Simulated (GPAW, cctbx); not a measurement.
# K4H4Rh: deformation density and structure factors from DFT

Question: by how much does bonding change the X-ray structure factors of K4H4Rh, and what does a routine refinement make of it?

The start was made by putting kin elements into a known structure type; the compound need not exist, or be stable, in this form. All numbers below are calculated.

### 1. Find the equilibrium geometry

The density hangs on the geometry, so cell and atoms are relaxed first, with the symmetry held. The cutoff is set higher than for the density because stress converges slowly with plane waves.

Settings: GPAW 26.7.0, PBE, 670 eV, 4×4×4 k-points, Fermi–Dirac width 0.1 eV, BFGS to 0.03 eV/Å.

```text
cell
1.0
     0.000000000    0.000000000    5.679000000
    -4.272000000    4.272000000    2.839500000
    -4.272000000   -4.272000000    2.839500000
Rh K H
1 4 4
Direct
0.000000000 0.000000000 0.000000000
0.208900000 0.185000000 0.397200000
0.606100000 0.602800000 0.185000000
0.791100000 0.815000000 0.602800000
0.393900000 0.397200000 0.815000000
0.288300000 0.775000000 0.648400000
0.936700000 0.351600000 0.775000000
0.711700000 0.225000000 0.351600000
0.063300000 0.648400000 0.225000000
```

```console
$ OMP_NUM_THREADS=1 mpirun -n 4 gpaw python run.py > gpaw.log
```

```text
BFGS:    0      -23.964866        0.792395
BFGS:    1      -24.009076        0.788167
BFGS:    2      -24.578633        0.785854
BFGS:    3      -25.145294        0.878948
...
BFGS:   28      -26.771709        0.044734
BFGS:   29      -26.772994        0.031355
BFGS:   30      -26.773568        0.010520
cell  5.3574 6.5940 6.5940  80.50 66.03 66.03
volume 194.500 A^3, largest force 0.011 eV/A, largest stress 0.01 GPa
```

After 30 steps the volume has changed by -6.2 % and the energy by -2.809 eV; the largest stress left is 0.01 GPa. It took 14 min on 4 cores of Arm Neoverse V1 (shared host), peak memory 1.6 GiB.

Relaxed structure: I4/m (no. 87), a = 8.5212 Å, b = 8.5212 Å, c = 5.3574 Å, α = 90.00°, β = 90.00°, γ = 90.00°.

```
atom  mult.       x       y    z
 Rh1      2       0       0    0
  K1      8  0.7291  0.8804  1/2
  H1      8  0.1956  0.0461    0
```

### 2. The all-electron density

X-rays see the whole electron density, so the PAW density is rebuilt with its core regions. Subtracting spherical free atoms from the same code cancels the cores and leaves the deformation density Δρ, the part due to bonding.

Settings: PBE, 550 eV, 5×5×5 k-points, Fermi–Dirac width 0.1 eV; primitive cell of 9 atoms.

```console
$ OMP_NUM_THREADS=1 mpirun -n 4 gpaw python run.py > gpaw.log
```

```text
|iter:   1|       0s |  -31.004464 | +0.13 |       |
|iter:   2|       3s |  -30.281366 | -1.46 | -1.06 |
|iter:   3|       5s |  -27.849772 | -0.67 | -1.09 |
...
|iter:  10|      24s |  -26.683989c| -6.50 | -4.24c|
|iter:  11|      27s |  -26.683988c| -7.23 | -4.56c|
|iter:  12|      29s |  -26.683989c| -7.59c| -5.24c|
```

```text
gpts.py:43: UserWarning: Initial realspace grid (30,36,36) inconsistent with symmetries.
gpts.py:43: UserWarning: Initial realspace grid (30,36,36) inconsistent with symmetries.
gpts.py:43: UserWarning: Initial realspace grid (30,36,36) inconsistent with symmetries.
gpts.py:43: UserWarning: Initial realspace grid (30,36,36) inconsistent with symmetries.
gpts.py:70: UserWarning: Using symmetrized grid: (36,36,36).
gpts.py:70: UserWarning: Using symmetrized grid: (36,36,36).
gpts.py:70: UserWarning: Using symmetrized grid: (36,36,36).
gpts.py:70: UserWarning: Using symmetrized grid: (36,36,36).
grid (72, 72, 72)  electrons 125.000  moved by bonding 1.615 e
deformation density beyond 0.5 A of the nuclei: max 0.261, min -0.801 e/A^3
atom        x       y       z   Voronoi charge  moment
Rh1    0.0000  0.0000  0.0000      0.045       0.00
K 2    0.2291  0.1513  0.3904      0.246       0.00
K 3    0.6196  0.6096  0.1513      0.246       0.00
K 4    0.7709  0.8487  0.6096      0.246       0.00
K 5    0.3804  0.3904  0.8487      0.246       0.00
H 6    0.1956  0.8505  0.7582     -0.257       0.00
H 7    0.9539  0.2418  0.8505     -0.257       0.00
H 8    0.8044  0.1495  0.2418     -0.257       0.00
H 9    0.0461  0.7582  0.1495     -0.257       0.00
mean inner potential of superposed free atoms 11.337 V
total magnetic moment 0.000 muB
```

Deformation density in a plane through the shortest contact of the Rh atom at the origin, in 0.01 e/Å³ (clipped at ±99); x from -1.6 to 3.3 Å, y from 2.4 down to -2.4 Å:

```text
 -1  -1   0   1   3   3   3   1   0  -1  -2  -1   .   .   .   3
 -1   0   1   4   .   .   9   4   1   0  -1  -3  -1   3   2  -1
  0   1   2   7   .   .   .   6   2   0  -1  -1  -1  -1  -1  -1
  1   1   2   6  12  15  10   5   2   1   1   0   0  -1  -1  -1
  4   4   2   0 -11 -28  -7   1   3   4   4   2   1   0   0   0
  .  11   0  -3  12   .  17  -5   3  13   .   8   3   1   0   0
  .   .  -7 -69   .   .   . -50   1   .   .   .   4   1   0   0
  .  11   0  -2  10   .  17  -5   3  13   .   8   3   1   0  -1
  4   4   2   0 -12 -28  -7   1   3   4   4   3   1   0  -1  -1
  1   1   3   6  12  16  10   5   2   1   1   0   0  -1  -1  -1
  0   1   3   7   .   .   .   5   2   0  -1  -1  -1  -1  -1  -1
 -1   0   1   5   .   .   9   3   1   0  -1  -3  -1   1   0  -1
 -1  -1   0   2   3   3   3   1   0  -1  -2   0   .   .   0   1
```

Atoms in or within 0.15 Å of the plane: Rh (0.0, 0.0), H (1.7, 0.0), H (0.0, -1.7), H (0.0, 1.7) Å. Dots mark points within about 0.45 Å of a nucleus; large values next to them are atomic features.

H gains most (-0.26 e) and K loses most (+0.25 e), which isn't the order of electronegativity: valence and coordination count too, and Voronoi cells cut space at the midplane whatever the atoms' sizes. Such charges fall far short of formal ones, since overlapping free atoms already put density on their neighbours. Along the shortest contact from the Rh atom at the map's origin, Rh–H at 1.71 Å, Δρ is -0.19 e/Å³ at the midpoint; the highest value on the line, +0.17, lies at the edge of the range, 0.5 Å from H, and is an atomic rather than a bond feature: density leaves the middle of this contact. At the midpoints of other shortest contacts it is +0.02 (H–H, 2.42 Å) and 0.00 (K–H, 2.83 Å) e/Å³. Point values carry grid noise of about 0.01 e/Å³. The run needed 12 iterations, 40 s.

### 3. From the density to structure factors

The Fourier components of Δρ, added to those of the free atoms, give the static X-ray structure factors; the Mott–Bethe relation turns them into the Fourier components V of the potential that fast electrons feel.

```text
static structure factors of the conventional cell: F in electrons, V (Mott-Bethe) in volts
   h  k  l      d  |F| table  |F| free   |F| DFT   change   |V| free  |V| DFT  change %
   1  1  0  6.0254    74.519    74.353    75.468    1.115     1.579    1.102    -30.2
   0  1  1  4.5355    47.418    46.897    48.199    1.302     0.648    0.333    -48.7
   0  2  0  4.2606    23.739    23.616    24.107    0.492     0.342    0.447     30.7
   1  2  1  3.1053   186.748   187.043   186.208   -0.835     4.852    4.947      2.0
   2  1  1  3.1053    49.470    49.423    48.930   -0.493     0.655    0.711      8.6
   2  2  0  3.0127    64.939    65.468    64.294   -1.174     1.000    1.126     12.6
   1  3  0  2.6946    11.538    12.163    10.748   -1.415     0.585    0.464    -20.7
   3  1  0  2.6946   174.334   174.101   174.124    0.023     4.353    4.351     -0.0
   0  0  2  2.6787   191.618   190.496   191.330    0.833     5.031    4.960     -1.4
   0  3  1  2.5095    85.418    85.416    84.882   -0.534     1.676    1.716      2.4
   1  1  2  2.4477    62.708    62.256    62.013   -0.244     1.115    1.132      1.5
   0  2  2  2.2677    22.846    22.686    22.143   -0.542     0.041    0.008    -80.9
   2  3  1  2.1623    69.095    70.018    68.773   -1.245     1.018    1.087      6.7
   3  2  1  2.1623     1.707     1.616     2.207    0.591     0.730    0.697     -4.5
```

The largest X-ray change is -1.42 e on 130, 11.6 % of |F|. For electrons V goes as (Z − F)/g², so a change of F counts against Z − F, which is small at low angle and wherever the atoms' terms cancel: |V| of 011 moves by -48.7 % (0.65 to 0.33 V) against +2.8 % in |F|. The last three rows still change by up to 1.25 e; the table stops while the angles are still low. The tabulated Hartree–Fock atoms differ from the free DFT atoms by up to 1.12 e, so the choice of reference atom matters too.

### 4. What a spherical-atom refinement makes of it

Routine crystallography fits spherical atoms. To see the bias, intensities are simulated from tabulated atoms plus the DFT change ΔF, so that bonding alone can misfit (8970 reflections of the full sphere, merged to the counts below, to 0.45 Å, 1 % proportional noise plus counting noise, assumed isotropic U as listed, Δρ smeared by the mean U) and refined with cctbx over different ranges.

```csv
range,data,R1,GooF,U Rh1 (true 0.005),U K1 (true 0.0068),U H1 (true 0.0178),largest shift (Å),"Δρ max, min (e/Å³)"
all data,1195,0.0051,1.10,0.0050,0.0068,0.0051,0.0276,"0.19, -0.59"
"low resolution, d > 0.84",192,0.0046,1.60,0.0049,0.0068,0.0001,0.0337,"0.15, -0.19"
"high order, d < 0.75",924,0.0053,0.94,0.0050,0.0068,0.0100,0.0099,"0.22, -0.32"
"occupancies free, d > 0.7",333,0.0041,1.20,0.0049,0.0068,0.0245,0.0242,"0.10, -0.36"
```

With all data GooF is 1.10, diluted by the many high-angle data; the misfit shows at low resolution; the top residual peak, near noise level, lies 0.66 Å from Rh and 1.32 Å from H. U of H1 is off by -99 % at low resolution and by -44 % from high-order data, where mostly the cores scatter (GooF 0.94). H1 is displaced by 0.034 Å at low resolution. With Rh1 held at 1 and the scale free, the other occupancies refine to K1 1.001(0.001) and H1 1.325(0.030), on sites that are all full: they absorb part of the misfit, and only ratios to the fixed site mean anything.

### 5. Answer

Bonding moves 1.61 e in the primitive cell of K4H4Rh and changes the structure factors of the conventional cell in the table above by at most 1.42 e (130, 11.6 %). The shortest bond, Rh–H, has Δρ = -0.19 e/Å³ at its midpoint, a depletion. With all data GooF is 1.10, diluted by the many high-angle data. Limits: static density, frozen cores, no spin–orbit coupling.

[Outputs are excerpts: Python notices, other lines and further rows are left out; steps that failed or that the build refused (PBEsol, TPSS) are not shown.]

[Logs are printed without paths, hosts, clocks, repeated set-up lines and the standing remarks that a program may print on its own settings, such as how far it seeks lower states.]
